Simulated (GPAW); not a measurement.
# 2H-MoOS monolayer: dipole along the normal against field, fitted and tested on a withheld row

System: 2H-MoOS monolayer, 1 S, 1 Mo and 1 O in the cell. Cell as run: a = 2.983, b = 2.983, c = 20.789 Å, angles 90.0, 90.0, 120.0°, 3 atoms. From the study “2H-MoOS monolayer in an electric field”.

Method: GPAW, PAW setups; layer in a repeated cell with vacuum, relaxation of atoms and in-plane cell; induced dipole against applied field (GPAW 26.7.0). Settings shared by all rows: cutoff 500 eV. The levels nearest the Fermi level on the mesh lie 1.17 eV apart, so the slab is gapped there: the smearing puts the Fermi level inside the gap, and from either face the ionisation energy is the work function plus 0.58 eV. Both are Kohn-Sham levels on the mesh, and semilocal gaps are too small, so the affinity tends to come out too large and the ionisation energy too small. The relaxation of atoms and cell ran in a fully periodic cell without the dipole layer, so the atoms of this polar layer felt a small spurious field. The layer's cell and atoms come from the relaxation; spin-orbit coupling and temperature are left out.

Computed values, one withheld:

| field (V/Å) | dipole along the normal (e·Å) |
| --- | --- |
| -0.2 | -0.11406 |
| -0.1 | -0.09576 |
| -0.05 | -0.08661 |
| 0 | -0.07760 |
| 0.05 | -0.06829 |
| 0.1 | ? |
| 0.2 | -0.04076 |
| 0.3 | -0.02237 |

**Question.** Fit the rows given and predict the dipole along the normal at field = 0.1 V/Å.

**Law.** In a weak field the induced dipole is proportional to the field, so the points should lie on a straight line whose intercept is the permanent dipole. In symbols, p = c0 + c1 F, with dipole along the normal in e·Å.

**Fit.** Least squares on 7 rows: the means are 0.0285714 for F and -0.0722071 for the value; the sums about the means are Sxx = 0.179286 and Sxy = 0.0328824. So c1 = Sxy/Sxx = 0.183408 and c0 = -0.0722071 − c1 × 0.0285714 = -0.0774474.

| field (V/Å) | computed | fit | computed − fit |
| --- | --- | --- | --- |
| -0.2 | -0.11406 | -0.114129 | 0.000069 |
| -0.1 | -0.09576 | -0.095788 | 0.000028 |
| -0.05 | -0.08661 | -0.086618 | 0.000008 |
| 0 | -0.07760 | -0.077447 | -0.000153 |
| 0.05 | -0.06829 | -0.068277 | -0.000013 |
| 0.2 | -0.04076 | -0.040766 | 0.000006 |
| 0.3 | -0.02237 | -0.022425 | 0.000055 |

The slope, 0.183 e Å²/V, is the response of the cell; times 14.40 eV Å it is a polarisability volume α of 2.64 Å³. Over the cell's area of 7.705 Å², 4πα/A = 4.31 Å, which in a slab model is d (1 − 1/ε).

**Prediction.** At field = 0.1 V/Å the law predicts -0.059107 e·Å. The computed value is -0.05912 e·Å, 0.000013 below the prediction (under 0.1 % of it). The row lies between fitted rows, so this is an interpolation. The miss is smaller than the rms residual of the fit, 0.000068.

Measured cost of this study's runs, whether or not they are used above (GPAW, whole script, PBE, MoSO, 3 atoms, k-mesh 12×12, cutoff 500 eV): 8 runs, 39 s to 2.4 min each, on 1 thread of Intel Xeon Platinum 8259CL at 2.50GHz (Skylake/Cascade Lake), shared host.

[Hosts, paths, dates, database ids (printed as entryN), source tags and the programs' standing remarks are cut or masked in the printed files.]
